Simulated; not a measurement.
# W2N(OH)2 MXene monolayer: dipole of the cell against applied field, fitted and tested on a withheld row

System: W2N(OH)2 MXene monolayer, 2 H, 2 O, 2 W and 1 N in the cell. Cell as run: a = 2.741, b = 2.741, c = 25.780 Å, angles 90.0, 90.0, 120.0°, 7 atoms. From the study “W2N(OH)2 MXene monolayer in a perpendicular field”.

Method: plane-wave DFT, RPBE-D3(BJ), built-in PAW; response to a field along the normal, atoms held. There is no gap over 0.03 eV, with or without the field. The main runs have no spin polarisation; a magnetic state could lie lower and would change these results. The field series itself is without spin-orbit coupling. RPBE with D3(BJ) overbinds, and the relaxed cell is some per cent too small.

Computed values, one withheld:

```csv
applied field (V/Å),dipole of the cell (e·Å)
-0.05,-0.0242
0,0.0000
0.05,0.0242
0.1,?
0.2,0.0972
0.3,0.1464
```

Q: Choose a law, fit it, and give the withheld dipole of the cell (applied field = 0.1 V/Å).

**Law.** In a weak field the induced dipole is proportional to the field, so the points should lie on a straight line whose intercept is the permanent dipole. In symbols, p = c0 + c1 F, with dipole of the cell in e·Å.

**Fit.** Least squares on 5 rows: the means are 0.1 for F and 0.04872 for the value; the sums about the means are Sxx = 0.085 and Sxy = 0.04142. So c1 = Sxy/Sxx = 0.487294 and c0 = 0.04872 − c1 × 0.1 = -9.4118e-6.

```csv
applied field (V/Å),computed,fit,computed − fit
-0.05,-0.0242,-0.02437,0.00017
0,0.0000,-0.00001,0.00001
0.05,0.0242,0.02436,-0.00016
0.2,0.0972,0.09745,-0.00025
0.3,0.1464,0.14618,0.00022
```

The slope, 0.487 e Å²/V, is the response of the cell; times 14.40 eV Å it is a polarisability volume α of 7.02 Å³. Over the cell's area of 6.505 Å², 4πα/A = 13.6 Å, which in a slab model is d (1 − 1/ε).

**Prediction.** At applied field = 0.1 V/Å the law predicts 0.04872 e·Å. The computed value is 0.0485 e·Å, 0.00022 below the prediction (0.5 % of it). The row lies between fitted rows, so this is an interpolation. The miss is about equal to the rms residual of the fit, 0.00018.

Measured cost of this study's runs, whether or not they are used above (RPBE-D3(BJ), H2W2NO2, 7 atoms, k-mesh 18×18×1, cutoff 420 eV), all on 4 threads of Arm Neoverse N1, shared host:

| run | runs | wall time |
| --- | --- | --- |
| SCF, bands and DOS | 2 | 54 to 69 s each |
| SCF and bands | 4 | 32 to 36 s each |

[Logs are printed without paths, hosts, clocks, repeated set-up lines and the standing remarks that a program may print on its own settings, such as how far it seeks lower states.]

[Hosts, paths, dates, database ids (printed as entryN), source tags and the programs' standing remarks are cut or masked in the printed files.]

[Maps of the electrostatic potential energy from the program leave out the sawtooth potential of an applied field or a dipole correction, so their vacuum need not be flat; planar profiles and work functions include it.]
